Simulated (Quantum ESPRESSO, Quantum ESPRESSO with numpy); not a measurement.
## BN (2H polytype, cell built by hand): band edges, effective masses and transport

Aim: where do the bands of BN (2H polytype, cell built by hand) have their extrema, how heavy are electrons and holes, and what Seebeck coefficient follows?

Program: Quantum ESPRESSO 7.5. Level of theory: DFT PBEsol, scalar-relativistic, plane waves, GBRV ultrasoft pseudopotentials. Results are calculated unless marked as measured.

Most raw output is cut from this account.

### Step 1. Set-up

It takes space group P6_3mc (No. 186, hexagonal). The conventional cell has a = 2.550 Å, b = 2.550 Å, c = 4.164 Å, α = 90.00°, β = 90.00°, γ = 120.00°. B has 4 N at 1.56 Å nearest. Nearest to N lie 4 B at 1.56 Å. Farther neighbours and most contacts between anions are not listed.

### Step 2. A first look on a coarse mesh

A cheap first run: it tells metal from semiconductor and sets the mesh and the occupations of what follows.

Input file probe.in:

```
&CONTROL
  calculation = 'scf'
  prefix      = 'x'
  outdir      = './tmp'
  pseudo_dir  = './pseudo'
  tprnfor     = .true.
  tstress     = .true.
  verbosity   = 'high'
/
&SYSTEM
  ibrav       = 0
  nat         = 4
  ntyp        = 2
  ecutwfc     = 45.0
  ecutrho     = 270.0
  occupations = 'smearing'
  smearing    = 'gaussian'
  degauss     = 0.01
/
&ELECTRONS
  conv_thr         = 1.0d-07
  mixing_beta      = 0.7
  electron_maxstep = 100
/
ATOMIC_SPECIES
 B      10.8100  B.upf
 N      14.0070  N.upf
CELL_PARAMETERS angstrom
     2.550000000    0.000000000    0.000000000
    -1.275000000    2.208365000    0.000000000
     0.000000000    0.000000000    4.164133000
ATOMIC_POSITIONS crystal
 B      0.333333000   0.666667000   0.000000000
 B      0.666667000   0.333333000   0.500000000
 N      0.333333000   0.666667000   0.375000000
 N      0.666667000   0.333333000   0.875000000
K_POINTS automatic
 9 9 4 0 0 0
```

Started as:

```sh
$ OMP_NUM_THREADS=1 mpirun -n 4 pw.x -nk 4 -in probe.in > probe.out
```

Run time: 2.5 s. Hardware: 4 MPI ranks of Arm Neoverse V1, shared host; peak memory 0.08 GiB.

A gap read on the k-mesh alone can miss the band edges.

Numbers from this step:

| Item | Value |
| --- | --- |
| free energy | -725.0555 eV |
| energy per atom | -181.2639 eV |
| volume per atom | 5.862 Å³ |
| pressure | 1.611 GPa |
| gap on the ground-state mesh | 5.024 eV |

The cell starts compressed (1.6 GPa), and the mesh shows a gap of 5.02 eV.

### Step 3. Relaxing the structure

Band edges move by tens of meV for each per cent of volume, so cell and ions are relaxed before anything is read from the bands.

Input file relax.in:

```
&CONTROL
  calculation   = 'vc-relax'
  prefix        = 'x'
  outdir        = './tmp'
  pseudo_dir    = './pseudo'
  tprnfor       = .true.
  tstress       = .true.
  forc_conv_thr = 2.0d-05
  etot_conv_thr = 1.0d-07
  nstep         = 40
/
&SYSTEM
  ibrav       = 0
  nat         = 4
  ntyp        = 2
  ecutwfc     = 45.0
  ecutrho     = 270.0
  occupations = 'fixed'
  nbnd        = 10
/
&ELECTRONS
  conv_thr         = 1.0d-11
  mixing_beta      = 0.7
  electron_maxstep = 100
/
&IONS
/
&CELL
  press_conv_thr = 0.1
/
ATOMIC_SPECIES
 B      10.8100  B.upf
 N      14.0070  N.upf
CELL_PARAMETERS angstrom
     2.550000000    0.000000000    0.000000000
    -1.275000000    2.208365000    0.000000000
     0.000000000    0.000000000    4.164133000
ATOMIC_POSITIONS crystal
 B      0.333333000   0.666667000   0.000000000
 B      0.666667000   0.333333000   0.500000000
 N      0.333333000   0.666667000   0.375000000
 N      0.666667000   0.333333000   0.875000000
K_POINTS automatic
 9 9 6 0 0 0
```

Started as:

```sh
$ OMP_NUM_THREADS=1 mpirun -n 4 pw.x -nk 4 -in relax.in > relax.out
```

Wall time 11 s (4 MPI ranks); peak memory 0.08 GiB; 45 s of CPU time.

Relaxation path:

```tsv
step	energy less that of the first step (eV)	largest force (eV/Å)	volume (Å³)
1	0.0000	0.0249	23.45
2	-0.0044	0.0344	23.64
3	-0.0085	0.0092	23.53
4	-0.0085	0.0014	23.55
5	-0.0085	0.0004	23.54
6	-0.0085	0.0000	23.54
7	-0.0085	0.0000	23.54
```

```tsv
conventional cell, symmetrised	before	after	change
a (Å)	2.550	2.542	-0.3 %
b (Å)	2.550	2.542	-0.3 %
c (Å)	4.164	4.205	+1.0 %
volume (Å³/atom)	5.86	5.88	+0.4 %
```

The relaxed structure:

```cif
data_structure
_symmetry_space_group_name_H-M 'P 1'
_symmetry_Int_Tables_number 1
_cell_length_a 2.5422
_cell_length_b 2.5422
_cell_length_c 4.2052
_cell_angle_alpha 90.000
_cell_angle_beta 90.000
_cell_angle_gamma 120.000
_cell_volume 23.54
loop_
_atom_site_label
_atom_site_type_symbol
_atom_site_fract_x
_atom_site_fract_y
_atom_site_fract_z
_atom_site_occupancy
B1 B 0.33333 0.66667 0.00027 1
B2 B 0.66667 0.33333 0.50027 1
N3 N 0.33333 0.66667 0.37473 1
N4 N 0.66667 0.33333 0.87473 1
```

Numbers from this step:

```yaml
free_energy: -725.0639 eV
energy_per_atom: -181.2660 eV
volume_per_atom: 5.884 Å³
pressure: 0.007000 GPa
gap_on_the_ground_state_mesh: 4.949 eV
```

The cell grew by 0.4 % in volume.

### Step 4. Ground state

The self-consistent density of the unstrained cell, on which its band runs build.

Input file scf.in:

```
&CONTROL
  calculation = 'scf'
  prefix      = 'x'
  outdir      = './tmp'
  pseudo_dir  = './pseudo'
  tprnfor     = .true.
  tstress     = .true.
/
&SYSTEM
  ibrav       = 0
  nat         = 4
  ntyp        = 2
  ecutwfc     = 45.0
  ecutrho     = 270.0
  occupations = 'fixed'
  nbnd        = 10
/
&ELECTRONS
  conv_thr         = 1.0d-12
  mixing_beta      = 0.7
  electron_maxstep = 100
/
ATOMIC_SPECIES
 B      10.8100  B.upf
 N      14.0070  N.upf
CELL_PARAMETERS angstrom
     2.542223034    0.000000000    0.000000000
    -1.271111517    2.201629729    0.000000000
     0.000000000    0.000000000    4.205234747
ATOMIC_POSITIONS crystal
 B      0.333333333   0.666666667   0.000268595
 B      0.666666667   0.333333333   0.500268595
 N      0.333333333   0.666666667   0.374731405
 N      0.666666667   0.333333333   0.874731405
K_POINTS automatic
 9 9 6 0 0 0
```

Started as:

```sh
$ OMP_NUM_THREADS=1 mpirun -n 4 pw.x -nk 4 -in scf.in > scf.out
```

The job ended after 3.7 s (4 MPI ranks; peak memory 0.08 GiB).

Numbers from this step:

```yaml
pressure: 0.003667 GPa
```

At this level the gap is 4.95 eV on the k-mesh of the self-consistent run, which can miss the band edges.

### Step 5. Bands over the whole zone

Transport needs the bands over the whole zone. They are solved at fixed density on 18×18×8 points, with empty bands.

nscf.in, as its differences from scf.in of step 4:

```diff
@@ -1,3 +1,4 @@
 &CONTROL
-  calculation = 'scf'
+  verbosity = 'high'
+  calculation = 'nscf'
   prefix      = 'x'
@@ -5,6 +6,5 @@
   pseudo_dir  = './pseudo'
-  tprnfor     = .true.
-  tstress     = .true.
 /
 &SYSTEM
+  nbnd = 18
   ibrav       = 0
@@ -15,5 +15,6 @@
   occupations = 'fixed'
-  nbnd        = 10
 /
 &ELECTRONS
+  diago_full_acc = .true.
+  diago_thr_init = 1.0d-9
   conv_thr         = 1.0d-12
@@ -35,2 +36,2 @@
 K_POINTS automatic
- 9 9 6 0 0 0
+ 18 18 8 0 0 0
```

Started as:

```sh
$ OMP_NUM_THREADS=1 mpirun -n 4 pw.x -nk 4 -in nscf.in > nscf.out
```

Run time: 6.9 s. Hardware: 4 MPI ranks; peak memory 0.08 GiB; 27 s of CPU time.

This step gave:

```yaml
gap_on_the_band_mesh: 4.949 eV
```

### Step 6. Bands along a path

The levels are followed along a path through the zone.

A path through the symmetry points, for the eye.

bands.in, as its differences from nscf.in of step 5:

```diff
@@ -2,3 +2,3 @@
   verbosity = 'high'
-  calculation = 'nscf'
+  calculation = 'bands'
   prefix      = 'x'
@@ -35,3 +35,12 @@
  N      0.666666667   0.333333333   0.874731405
-K_POINTS automatic
- 18 18 8 0 0 0
+K_POINTS crystal
+ 75
+   0.000000000  0.000000000  0.000000000 1
+   0.062500000  0.000000000  0.000000000 1
+   0.125000000  0.000000000  0.000000000 1
+   0.187500000  0.000000000  0.000000000 1
+   0.250000000  0.000000000  0.000000000 1
+   0.312500000  0.000000000  0.000000000 1
+   0.375000000  0.000000000  0.000000000 1
+   0.437500000  0.000000000  0.000000000 1
+      [... 67 more points cut here ...]
```

Started as:

```sh
$ OMP_NUM_THREADS=1 mpirun -n 4 pw.x -nk 4 -in bands.in > bands.out
```

Run time: 3.3 s. Hardware: 4 MPI ranks; peak memory 0.08 GiB; 13 s of CPU time.

Electronic bands along the path, in eV, zero at the Fermi or highest occupied level of the dense run; v1 is the highest filled band, c1 the lowest empty one:

```tsv
point	v4	v3	v2	v1	c1	c2	c3	c4
Γ	-2.15	-0.28	0.00	0.00	8.33	8.33	8.57	9.54
halfway	-3.86	-3.78	-1.65	-1.16	7.20	9.33	10.06	10.99
M	-6.98	-5.04	-4.51	-2.13	6.58	7.82	10.55	11.43
halfway	-6.63	-6.53	-4.68	-3.64	6.17	9.26	11.70	13.14
K	-7.25	-5.53	-5.49	-5.49	4.95	13.50	13.50	13.72
halfway	-5.75	-3.65	-2.21	-2.00	8.26	8.86	10.31	11.52
Γ	-2.15	-0.28	0.00	0.00	8.33	8.33	8.57	9.54
halfway	-1.88	-1.88	-0.38	-0.38	8.77	8.77	9.18	9.52
A	-1.19	-1.19	-1.19	-1.19	9.48	9.48	9.89	9.89
halfway	-4.14	-4.14	-2.70	-2.70	7.81	7.81	11.26	11.26
L	-3.81	-3.81	-3.61	-3.61	6.46	6.46	9.96	9.96
halfway	-5.82	-5.82	-3.23	-3.23	7.89	7.89	10.90	10.90
H	-7.87	-7.87	-3.07	-3.07	9.28	9.28	10.02	10.02
halfway	-4.38	-4.38	-3.52	-3.52	8.77	8.77	10.70	10.70
A	-1.19	-1.19	-1.19	-1.19	9.48	9.48	9.89	9.89
jump to L	-3.81	-3.81	-3.61	-3.61	6.46	6.46	9.96	9.96
halfway	-5.54	-4.71	-3.56	-2.70	6.71	6.71	10.95	11.68
M	-6.98	-5.04	-4.51	-2.13	6.58	7.82	10.55	11.43
jump to H	-7.87	-7.87	-3.07	-3.07	9.28	9.28	10.02	10.02
halfway	-8.29	-6.37	-4.10	-4.10	6.55	10.89	10.89	12.96
K	-7.25	-5.53	-5.49	-5.49	4.95	13.50	13.50	13.72
```

The path shows an indirect gap of 4.95 eV (valence top at Γ, conduction bottom at K). The least direct gap is 8.21 eV.

### Step 7. Effective masses

The curvature is taken from levels at small steps around each extremum, in 13 directions and at two step lengths.

bands.in, as its differences from that of step 6:

```diff
@@ -36,11 +36,11 @@
 K_POINTS crystal
- 75
-   0.000000000  0.000000000  0.000000000 1
-   0.062500000  0.000000000  0.000000000 1
-   0.125000000  0.000000000  0.000000000 1
-   0.187500000  0.000000000  0.000000000 1
-   0.250000000  0.000000000  0.000000000 1
-   0.312500000  0.000000000  0.000000000 1
-   0.375000000  0.000000000  0.000000000 1
-   0.437500000  0.000000000  0.000000000 1
-      [... 67 more points cut here ...]
+ 106
+   0.333333333  0.333333333  0.000000000 1
+   0.349517628  0.325241186  0.000000000 1
+   0.333333333  0.347349344  0.000000000 1
+   0.333333333  0.333333333  0.026771356 1
+   0.344777358  0.337522137  0.000000000 1
+   0.344777358  0.317700505  0.000000000 1
+   0.344777358  0.327611321  0.018930207 1
+   0.344777358  0.327611321 -0.018930207 1
+      [... 98 more points cut here ...]
```

Wall time 4.8 s (4 MPI ranks); peak memory 0.08 GiB.

This step gave:

```
gap                             : 4.949 eV
least direct gap at the extrema : 8.331 eV
```

Principal masses from central differences at 0.008 and 0.03 1/Å; none where several bands meet, where no mass tensor could be fitted or where the gap at the point is too small for a parabola; 0.04 and 0.08 1/Å away from Γ, extrapolated to zero step, since the plane-wave count jumps with k. Band extrema:

```tsv
band	point	k1	k2	k3	valleys in the zone	degeneracy	E - E_VBM (eV)	direct gap there (eV)	m1 (m_e)	m2 (m_e)	m3 (m_e)	DOS mass of one valley (m_e)	conductivity mass (m_e)	non-parabolicity (1/eV)
conduction	K	0.3333	0.3333	0	2	1	4.949	10.44	0.3	0.499	0.499	0.421	0.409	-
valence	Γ	0	0	0	1	2	0	8.331	-	-	-	-	-	-
```

Cartesian directions of the cell. Directional masses, by row:

```tsv
band	point	branch from the edge	offset from the edge (eV)	m along 100 (m_e)	m along 010 (m_e)	m along 001 (m_e)	m along 110 (m_e)	m along 101 (m_e)	m along 011 (m_e)	m along 111 (m_e)
conduction	K	1	0	0.499	0.499	0.3	0.499	0.374	0.375	0.408
valence	Γ	1	0	1.34	1.34	1.27	1.34	1.3	1.3	1.31
valence	Γ	2	0	0.356	0.356	1.27	0.356	0.555	0.555	0.468
```

Band alignment, in eV, zero at the valence-band maximum:

```tsv
	energy (eV)
conduction K	4.95
valence Γ	0.00
valence Γ	0.00
```

The refined gap is 4.949 eV, within a few meV of the value on the ground-state mesh.

### Step 8. Boltzmann transport at constant relaxation time

Boltzmann transport with one relaxation time: doping only moves the chemical potential, and τ drops out of the Seebeck and Hall coefficients.

This step: DFT PBEsol, scalar-relativistic, plane waves, GBRV ultrasoft pseudopotentials (Quantum ESPRESSO with numpy post-processing).

Numbers from this step:

```yaml
hole_density_of_states_mass_at_300_k: 1.54 m_e, all valleys
electron_density_of_states_mass_at_300_k: 0.677 m_e, all valleys; rough where light
gap_used: 4.949 eV
```

Rigid bands, constant relaxation time; rows that the mesh does not resolve are left out; y agrees with x. Transport, by row, the first 40 of 46 rows:

```tsv
T (K)	doping (cm^-3, + holes)	mu - E_VBM (eV)	S x (uV/K)	S z (uV/K)	sigma/tau x (1/(Ω m s))	sigma/tau z (1/(Ω m s))	kappa_e/tau x (W/(m K s))	kappa_e/tau z (W/(m K s))	S² sigma/tau x (W/(m K² s))	S² sigma/tau z (W/(m K² s))	R_H, B along z (cm³/C)	Lorenz number (1e-8 V²/K²)	conductivity mass (m_e)	minority/majority carriers	mean S with tau ~ 1/DOS (uV/K)
300	-1.00e21	5.472	-20	-18	5.15e19	8.45e19	3.74e14	6.40e14	2.07e10	2.74e10	-0.00624	2.47	0.451	5.60e-94	-10.7
300	-3.00e20	5.187	-45	-45.4	1.65e19	2.74e19	1.16e14	1.88e14	3.34e10	5.65e10	-0.0207	2.32	0.42	1.20e-88	-28.1
300	-1.00e19	4.947	-250.2	-248.5	5.53e17	9.41e17	3.18e12	5.35e12	3.46e10	5.81e10	-0.623	1.91	0.413	3.70e-83	-205
300	-3.00e18	4.912	-350.2	-348.6	1.66e17	2.83e17	9.37e11	1.57e12	2.03e10	3.43e10	-2.08	1.87	0.413	4.90e-82	-302.1
300	-1.00e18	4.882	-443.7	-442.2	5.53e16	9.42e16	3.11e11	5.21e11	1.09e10	1.84e10	-6.23	1.86	0.413	4.70e-81	-394.8
300	-1.00e17	4.822	-641.6	-640.2	5.53e15	9.42e15	3.10e10	5.20e10	2.28e9	3.86e9	-62.3	1.85	0.413	4.80e-79	-592.3
300	1.00e17	0.1596	745.3	745.2	3.29e15	2.14e15	1.78e10	1.20e10	1.83e9	1.19e9	101	1.81	0.968	4.80e-79	704.7
300	1.00e18	0.0999	547	546.9	3.30e16	2.14e16	1.78e11	1.20e11	9.86e9	6.41e9	10.1	1.82	0.968	4.70e-81	506.5
300	3.00e18	0.0711	452.5	452.5	9.89e16	6.43e16	5.35e11	3.60e11	2.03e10	1.32e10	3.36	1.82	0.967	5.20e-82	412.2
300	1.00e19	0.0386	349.5	349.7	3.30e17	2.15e17	1.80e12	1.21e12	4.04e10	2.63e10	1	1.83	0.965	4.40e-83	309.8
300	3.00e19	0.0062	257.2	257.7	9.96e17	6.46e17	5.53e12	3.73e12	6.59e10	4.29e10	0.329	1.87	0.961	4.20e-84	219
300	1.00e20	-0.0385	161.8	164	3.35e18	2.17e18	1.97e13	1.33e13	8.76e10	5.83e10	0.0949	1.98	0.954	2.20e-85	127.8
300	3.00e20	-0.1035	91	95.7	9.97e18	6.60e18	6.47e13	4.40e13	8.25e10	6.05e10	0.0292	2.18	0.956	6.00e-87	63.9
300	1.00e21	-0.2382	45.5	51.7	3.14e19	2.27e19	2.27e14	1.69e14	6.50e10	6.07e10	0.00766	2.43	0.989	9.90e-90	23.2
600	-1.00e21	5.468	-39.9	-41.2	5.13e19	8.56e19	7.27e14	1.22e15	8.17e10	1.45e11	-0.00624	2.37	0.449	1.60e-47	-23
600	-3.00e20	5.179	-85.6	-85.3	1.64e19	2.70e19	2.14e14	3.56e14	1.20e11	1.97e11	-0.0207	2.19	0.424	1.40e-44	-56.9
600	-1.00e20	5.042	-152.9	-151.7	5.52e18	9.19e18	6.64e13	1.11e14	1.29e11	2.11e11	-0.0621	2.01	0.418	5.90e-43	-116.7
600	-3.00e19	4.949	-245	-243.3	1.66e18	2.78e18	1.89e13	3.16e13	9.96e10	1.64e11	-0.207	1.9	0.416	1.20e-41	-201.7
600	-1.00e19	4.883	-336	-334.2	5.53e17	9.28e17	6.18e12	1.03e13	6.25e10	1.04e11	-0.621	1.86	0.415	1.30e-40	-290
600	-3.00e18	4.817	-438.5	-436.6	1.66e17	2.79e17	1.84e12	3.08e12	3.19e10	5.32e10	-2.07	1.84	0.415	1.50e-39	-391.5
600	-1.00e18	4.76	-532.8	-530.9	5.53e16	9.30e16	6.12e11	1.02e12	1.57e10	2.62e10	-6.21	1.84	0.415	1.40e-38	-485.4
600	-1.00e17	4.64	-731	-729.2	5.53e15	9.30e15	6.12e10	1.02e11	2.96e9	4.94e9	-62.1	1.84	0.415	1.40e-36	-683.5
600	1.00e17	0.3717	831.7	839	3.29e15	2.20e15	3.67e10	2.69e10	2.28e9	1.55e9	90.6	1.9	0.963	1.40e-36	786.9
600	1.00e18	0.2525	633.3	640.6	3.29e16	2.20e16	3.67e11	2.69e11	1.32e10	9.02e9	9.06	1.9	0.963	1.40e-38	588.5
600	3.00e18	0.1955	538.8	546.1	9.88e16	6.60e16	1.10e12	8.09e11	2.87e10	1.97e10	3.02	1.9	0.963	1.50e-39	494
600	1.00e19	0.1322	435.4	442.8	3.29e17	2.20e17	3.68e12	2.70e12	6.24e10	4.31e10	0.903	1.91	0.962	1.40e-40	390.8
600	3.00e19	0.0726	341.8	349.4	9.87e17	6.61e17	1.11e13	8.18e12	1.15e11	8.07e10	0.299	1.93	0.962	1.40e-41	297.6
600	1.00e20	6.00e-4	241.9	250.3	3.28e18	2.21e18	3.81e13	2.81e13	1.92e11	1.39e11	0.088	1.98	0.963	1.10e-42	199
600	3.00e20	-0.083	158.5	168.3	9.76e18	6.71e18	1.20e14	8.99e13	2.45e11	1.90e11	0.028	2.1	0.967	7.10e-44	118.1
600	1.00e21	-0.2271	90.1	102.2	3.13e19	2.34e19	4.30e14	3.38e14	2.54e11	2.44e11	0.00759	2.32	0.983	1.30e-45	54.8
900	-1.00e21	5.461	-59.5	-61.2	5.10e19	8.53e19	1.05e15	1.77e15	1.80e11	3.19e11	-0.00624	2.29	0.451	6.40e-32	-35
900	-3.00e20	5.164	-119.7	-120	1.62e19	2.68e19	3.01e14	5.04e14	2.32e11	3.86e11	-0.0207	2.07	0.428	9.90e-30	-84
900	-1.00e20	5.01	-197.4	-196.7	5.48e18	9.09e18	9.48e13	1.59e14	2.13e11	3.51e11	-0.0622	1.93	0.422	2.20e-28	-155.9
900	-3.00e19	4.891	-294.4	-293.3	1.65e18	2.74e18	2.76e13	4.62e13	1.43e11	2.36e11	-0.207	1.86	0.42	3.30e-27	-249.2
900	-1.00e19	4.799	-387.1	-385.9	5.50e17	9.16e17	9.09e12	1.52e13	8.24e10	1.36e11	-0.621	1.84	0.419	3.30e-26	-340.5
900	-3.00e18	4.703	-490.1	-488.9	1.65e17	2.75e17	2.72e12	4.55e12	3.96e10	6.58e10	-2.07	1.83	0.419	3.80e-25	-443
900	-1.00e18	4.617	-584.6	-583.3	5.50e16	9.17e16	9.04e11	1.52e12	1.88e10	3.12e10	-6.21	1.83	0.419	3.40e-24	-537.3
900	-1.00e17	4.438	-782.9	-781.7	5.50e15	9.17e15	9.04e10	1.52e11	3.37e9	5.60e9	-62.1	1.83	0.419	3.50e-22	-735.6
900	1.00e17	0.6054	887.6	901.3	3.23e15	2.27e15	5.63e10	4.49e10	2.55e9	1.84e9	84.6	2	0.968	3.50e-22	837.3
900	1.00e18	0.4267	689.2	702.9	3.23e16	2.27e16	5.63e11	4.49e11	1.54e10	1.12e10	8.46	2.01	0.968	3.40e-24	638.9
```

Mean of the diagonal. The Seebeck coefficient by p-type doping:

```tsv
p-type doping (cm^-3)	300 K (μV/K)	600 K (μV/K)	900 K (μV/K)
1.0e17	745	834	892
1.0e18	547	636	694
3.0e18	452	541	599
1.0e19	350	438	496
3.0e19	257	344	402
1.0e20	162	245	301
3.0e20	92.6	162	214
1.0e21	47.6	94.1	134
```

The density of states by energy, zero at the valence-band maximum; read off at these points:

```tsv
energy (eV)	density of states (states/eV/cell)
-1.4	0.676
-1.2	0.582
-1.0	0.486
-0.8	0.402
-0.6	0.315
-0.4	0.236
-0.2	0.137
0.0	0.0205
0.2	0
0.4	0
0.6	0
0.8	0
1.0	0
1.2	0
1.4	0
1.6	0
1.8	0
2.0	0
2.2	0
2.4	0
2.6	0
2.8	0
3.0	0
3.2	0
3.4	0
3.6	0
3.8	0
4.0	0
4.2	0
4.4	0
4.6	0
4.8	0
5.0	0.0205
5.2	0.0445
5.4	0.0640
5.6	0.0820
5.8	0.0945
6.0	0.119
6.2	0.128
6.4	0.351
```

Settings: bands on 18×18×8 points, 1203 star functions (5 a point), sums on 105×105×55; no shift of the gap.

The thermal density-of-states mass of electrons, 0.68 mₑ, agrees with 0.67 mₑ from the curvature and the valley count.

### Step 9. Outcome

| Property | Result |
| --- | --- |
| gap | 4.949 eV, indirect |
| valence-band maximum | Γ |
| conduction-band minimum | K |
| electron masses (mₑ) | 0.3, 0.499, 0.499 |
| electron valleys | 2 |
| hole masses along [100], from the top branch down (mₑ) | 1.34, 0.356 |
| hole masses along [001], from the top branch down (mₑ) | 1.27, 1.27 |
| Seebeck coefficient at 300 K, n-type 1e19 cm⁻³ (x, y, z) | -250, -250, -248 µV/K |
| Seebeck coefficient at 300 K, p-type 1e19 cm⁻³ (x, y, z) | 350, 350, 350 µV/K |

What this shows: BN (2H polytype, cell built by hand) has an indirect gap of 4.95 eV at this level, from Γ to K, with conductivity masses of 0.41 mₑ (from the curvature) for electrons and 0.97 mₑ (thermal average) for holes. The conduction valley is anisotropic: its heaviest mass is 1.7 times its lightest. The valence top is 2-fold degenerate, so holes have several branches whose masses depend on direction. Between 1e17 and 1e18 cm⁻³ the Seebeck coefficient of holes falls by 198 µV/K, the (k/e) ln 10 = 198 µV/K a decade of a non-degenerate gas. The Lorenz number goes from 1.81 there (1.86 for one parabolic band at constant τ) to 2.43 at 1e21 cm⁻³, near the degenerate limit of 2.44, in 1e-8 V²/K². Semilocal functionals usually give gaps that are too small, and light masses that are too light along with them. The cell was built by hand with ideal stacking and relaxed free-standing, without a substrate.

[Launcher and loader lines and one remark on files are left out of these logs.]

[Logs are printed without paths, hosts, clocks, repeated set-up lines and the standing remarks that a program may print on its own settings, such as how far it seeks lower states.]

[Hosts, paths, dates, database ids (printed as entryN), source tags and the programs' standing remarks are cut or masked in the printed files.]
